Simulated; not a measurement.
# Nb(110) / 4.5 Å / 7 layers W(110) / 4.5 Å / Nb(110): current against voltage, part 2 of 2

Aim: the current through Nb(110) / 4.5 Å / 7 layers W(110) / 4.5 Å / Nb(110) against voltage, with the density solved under bias.

unnamed code; plane-wave DFT, PBE, PAW files; density and current solved under bias between two reservoirs (Landauer), atoms on ideal sites; PAW set soft_1.

So far. Step 2 (With a voltage probe of 50 meV): The biased cycles converged, and the potential of a lead differs from one period to the next by at most 41 meV, within some hundredths of an eV as wanted.

**3. Coherent transport alone**

The probe is taken away, which leaves coherent transport: elastic scattering and the film's resonances stay, the loss of phase and energy in the film goes, and states bound in the film are filled by rule, by the side they lie on.

Contents of input.yaml:

```yaml
crystal:
  lattice:
    - [1.65315, -2.3379071506, 0.0]
    - [1.65315, 2.3379071506, 0.0]
    - [0.0, 0.0, 82.06056297]
  atoms:
    - { symbol: Nb, position: [0.0, 0.0, 0.0853028513] }
    - { symbol: Nb, position: [0.5, 0.5, 0.1137928722] }
    - { symbol: Nb, position: [0.0, 0.0, 0.142282893] }
    - { symbol: Nb, position: [0.5, 0.5, 0.1707729139] }
    - { symbol: Nb, position: [0.0, 0.0, 0.1992629347] }
    - { symbol: Nb, position: [0.5, 0.5, 0.2277529556] }
    - { symbol: Nb, position: [0.0, 0.0, 0.2562429764] }
    - { symbol: Nb, position: [0.5, 0.5, 0.2847329973] }
    - { symbol: Nb, position: [0.0, 0.0, 0.3132230182] }
    - { symbol: Nb, position: [0.5, 0.5, 0.341713039] }
    - { symbol: Nb, position: [0.0, 0.0, 0.3702030599] }
    - { symbol: W, position: [0.5, 0.5, 0.4250406071] }
    - { symbol: W, position: [0.0, 0.0, 0.4500270714] }
    - { symbol: W, position: [0.5, 0.5, 0.4750135357] }
    - { symbol: W, position: [0.0, 0.0, 0.5] }
    - { symbol: W, position: [0.5, 0.5, 0.5249864643] }
    - { symbol: W, position: [0.0, 0.0, 0.5499729286] }
    - { symbol: W, position: [0.5, 0.5, 0.5749593929] }
    - { symbol: Nb, position: [0.0, 0.0, 0.6297969401] }
    - { symbol: Nb, position: [0.5, 0.5, 0.658286961] }
    - { symbol: Nb, position: [0.0, 0.0, 0.6867769818] }
    - { symbol: Nb, position: [0.5, 0.5, 0.7152670027] }
    - { symbol: Nb, position: [0.0, 0.0, 0.7437570236] }
    - { symbol: Nb, position: [0.5, 0.5, 0.7722470444] }
    - { symbol: Nb, position: [0.0, 0.0, 0.8007370653] }
    - { symbol: Nb, position: [0.5, 0.5, 0.8292270861] }
    - { symbol: Nb, position: [0.0, 0.0, 0.857717107] }
    - { symbol: Nb, position: [0.5, 0.5, 0.8862071278] }
    - { symbol: Nb, position: [0.0, 0.0, 0.9146971487] }
kpoints:
  mp_grid: { grid: [7, 7, 1] }
hamiltonian:
  xc: pbe
  pseudopotentials: { kind: paw, paw: { folder: soft_1 } }
scf:
  occupations: { method: fermi_dirac, width: 0.1 }
  max_iter: 80
output:
  current_voltage:
    leads: [[4, 6], [22, 24]]
    bias: [0.5]
    kmesh: [14, 14]
    de: 0.036
    electrode_ends: [10, 18]
  write_potential: true
  write_density: true
  volumetric_format: npy
```

Run with:

```sh
dft run input.yaml --threads 4 --pin off --max-ram 15360MiB --backend cpu --events-out ev --progress --plain --runs-dir out
```

Numbers of over 12 decimals in the logs are rounded to 6 here.

Output:

```text
[...]
Crystal: 29 atoms, lattice volume = 634.314 Å³
Basis set: ecut = 420 eV, 12433 PW (Γ)
Bands: 231, of which v1, the nominal top of the filled ones, is band 192 counted from 1 (191 counted from 0)
Symmetry: 8 space group operations
[...]
k-points: 16 of 49
[...]
SCF iter   1: F=—  HF=-172863.945818 eV  |F-HF|=—  |Δ(HF+E_count)|=         —  Δρ=7.57e-2  dr2=6.55e2  ethr=3.10e-3  ⟨swp⟩=8.1  Hψ=15495  notcnv=0  defer=3
[...]
SCF iter  13: F=-172845.271356 eV  HF=-172845.271356 eV  |F-HF|=5.76e-8  |Δ(HF+E_count)|=   1.93e-7  Δρ=1.01e-6  dr2=7.30e-8  ethr=2.60e-11  ⟨swp⟩=16.8  Hψ=14314  notcnv=0
SCF 1 converged in 13 iterations: F = -172845.271356 eV  dr2 = 7.30e-8
[...]
bias +0 V, iteration  1: dr2 2.18e-1 eV, mean Fermi level 14.2393 eV
bias +0 V, iteration  2: dr2 4.20e-3 eV, mean Fermi level 14.2388 eV
bias +0 V, iteration  3: dr2 8.21e-4 eV, mean Fermi level 14.2393 eV
bias +0 V, iteration  4: dr2 6.25e-5 eV, mean Fermi level 14.2395 eV
bias +0 V, iteration  5: dr2 5.46e-6 eV, mean Fermi level 14.2396 eV
bias +0 V, iteration  6: dr2 5.19e-7 eV, mean Fermi level 14.2396 eV
bias +0 V, iteration  7: dr2 2.73e-8 eV, mean Fermi level 14.2396 eV
bias +0.5 V, iteration  1: dr2 1.91e3 eV, mean Fermi level 14.2768 eV
bias +0.5 V, iteration  2: dr2 3.71e2 eV, mean Fermi level 14.2479 eV
bias +0.5 V, iteration  3: dr2 2.05e0 eV, mean Fermi level 14.2474 eV
bias +0.5 V, iteration  4: dr2 5.91e-2 eV, mean Fermi level 14.2462 eV
bias +0.5 V, iteration  5: dr2 3.49e-3 eV, mean Fermi level 14.2461 eV
bias +0.5 V, iteration  6: dr2 2.56e-3 eV, mean Fermi level 14.2460 eV
bias +0.5 V, iteration  7: dr2 1.73e-4 eV, mean Fermi level 14.2460 eV
bias +0.5 V, iteration  8: dr2 1.52e-5 eV, mean Fermi level 14.2460 eV
bias +0.5 V, iteration  9: dr2 4.81e-6 eV, mean Fermi level 14.2460 eV
bias +0.5 V, iteration 10: dr2 2.33e-7 eV, mean Fermi level 14.2460 eV
bias +0.5 V, iteration 11: dr2 6.20e-8 eV, mean Fermi level 14.2460 eV
transmission: 365 of 3648 steps passed
transmission: 730 of 3648 steps passed
[...]
transmission: 3648 of 3648 steps passed
[...]
SCF converged after 13 iterations
Free energy (F): -172845.271356 eV
[...]
Internal energy: -172843.994297 eV  (E = F + TS)
E sigma→0 (E₀):  -172844.632826 eV
Entropy (-TS):   -1.277059 eV (-44.037 meV/atom)
Fermi energy:    14.236229 eV
[...]
--- Band table (eV; the first three rows and the last of 16) ---
  k-point 0: bands = [... 188 lower, 14.4227, 14.4250, 14.4346, 14.4346, 14.5412, 14.5425, 14.5646, 14.5646, ... 35 higher]
  k-point 1: bands = [... 188 lower, 14.1411, 14.1420, 14.1678, 14.2234, 14.2244, 14.2368, 14.2962, 14.3024, ... 35 higher]
  k-point 2: bands = [... 188 lower, 13.8818, 13.9488, 13.9489, 14.0318, 14.0320, 14.0491, 14.0493, 14.1279, ... 35 higher]
  k-point 15: bands = [... 188 lower, 15.2305, 15.3289, 15.3423, 15.4152, 15.6827, 15.8982, 15.9064, 15.9104, ... 35 higher]
--- Current–voltage curve ---
[...]
electrodes : end at 30.38 and 51.68 Å
  density    : 389 bands, filled at a thermal energy of 1.000e-1 eV; current at 300 K
[...]
At 0 V the conductance is 1.1498e-5 S, 1.4875e14 S/m².
  At 0.5 V, more electrons lie in bound states, which couple to no lead and are filled by their side, than have moved since 0 V: before a thin film that holds them the field can be low. See output.current_voltage.electrode_ends.
```

Run time: 24 min. Hardware: 4 threads of Arm Neoverse V1, shared host; peak memory 7.7 GiB; 79 min of CPU time.

This step gave:

- conductance at 0 V: 1.49e14 S/m²
- conductance at 0 V per cell: 0.1484 G₀
- current at 0.5 V: 2.77e-6 A
- voltage drop at 0.5 V: 0.4797 V
- I/V at the lowest positive bias, per cell: 0.07156 G₀

Cell area 7.730 Å². Current through one cell, I against bias:

```tsv
bias (V)	current through one cell, I (μA)
0.000	0
0.500	2.77
```

Curves for up to five of the biases; the window between the two Fermi levels is ±V/2. The transmission per spin, zone mean by energy, zero at the mean Fermi level; read off at these points:

```tsv
energy (eV)	0 V	0.5 V
-0.540	-	0.0330
-0.504	-	0.0266
-0.468	-	0.0488
-0.432	-	0.0477
-0.396	-	0.0549
-0.360	-	0.0382
-0.324	-	0.0395
-0.288	0.0584	0.0563
-0.252	0.0772	0.0506
-0.216	0.0802	0.0671
-0.180	0.102	0.0586
-0.144	0.0905	0.0513
-0.108	0.0894	0.0656
-0.072	0.119	0.0809
-0.036	0.148	0.0964
0.000	0.158	0.103
0.036	0.147	0.0826
0.072	0.149	0.0763
0.108	0.145	0.0579
0.144	0.0808	0.0737
0.180	0.101	0.0674
0.216	0.118	0.0611
0.252	0.111	0.103
0.288	0.109	0.0783
0.324	-	0.0767
0.360	-	0.0770
0.396	-	0.0697
0.432	-	0.0689
0.468	-	0.0718
0.504	-	0.102
0.540	-	0.0644
```

Table of open channels of the leads at 0 V, zone mean by energy, zero at the Fermi level:

```tsv
energy (eV)	channels left	channels right
-0.288	1.91	1.91
-0.252	2.14	2.14
-0.216	2.24	2.24
-0.180	2.18	2.18
-0.144	2.16	2.16
-0.108	2.10	2.10
-0.072	2.06	2.06
-0.036	2.02	2.02
0.000	1.98	1.98
0.036	1.84	1.84
0.072	1.80	1.80
0.108	1.64	1.64
0.144	1.56	1.56
0.180	1.49	1.49
0.216	1.41	1.41
0.252	1.36	1.36
0.288	1.32	1.32
```

Table of Hartree potential energy less that at 0 V, planar mean, 0.5 V by z:

z (Å), Hartree potential energy less that at 0 V, planar mean, 0.5 V (eV) and a bar from the least value:
```
        0      0.005 ###############
        5      0.249 ##############################
       10      0.256 ##############################
       15      0.253 ##############################
       20      0.239 #############################
       25      0.243 #############################
       30      0.237 #############################
       35      0.027 ################
       40     -0.023 #############
       45     -0.054 ###########
       50     -0.161 #####
       55     -0.231 #
       60     -0.232 #
       65     -0.238 
       70     -0.243 
       75     -0.243 
       80     -0.102 #########
```

The conductance at 0 V is 1.5e14 S/m², 0.60 % under the 1.5e14 S/m² of the last finished run.

**4. Summary of results**

```
conductance at 0 V, with the probe       : 1.5e14 S/m²
current density at 0.5 V, with the probe : 5.77e13 A/m²
voltage drop at 0.5 V, with the probe    : 0.473 V
```

With the voltage probe the junction passes 5.8e13 A/m² at 0.5 V and has a conductance of 1.5e14 S/m² at 0 V. With 0.15 G0 per surface cell the junction lies between tunnelling and contact. 94.6 % of the bias falls between the cuts in the two leads at 0.5 V, the rest at the reservoirs. The conductance at 0 V is 1.3 times I/V at 0.5 V: with the probe the transmission lists the coherent part alone, so this isn't traced here. On every other k-point the current with the probe differs by up to 20 % (at 0.5 V), so the mesh isn't converged. On every other k-point the current without the probe differs by up to 47 % (at 0.5 V), so the mesh isn't converged. With the voltage probe the current at 0.5 V is 1.61 times that of coherent transport alone; a probe lets electrons enter the film and leave at another wavevector and energy, and it also changes the film's filling under bias. Spin-orbit coupling is left out, which matters for W. W(110) is stretched by 4.5 % in plane to fit Nb(110), at its own atomic volume.

[Logs are printed without paths, hosts, clocks, repeated set-up lines and the standing remarks that a program may print on its own settings, such as how far it seeks lower states.]

[Hosts, paths, dates, database ids (printed as entryN), source tags and the programs' standing remarks are cut or masked in the printed files.]
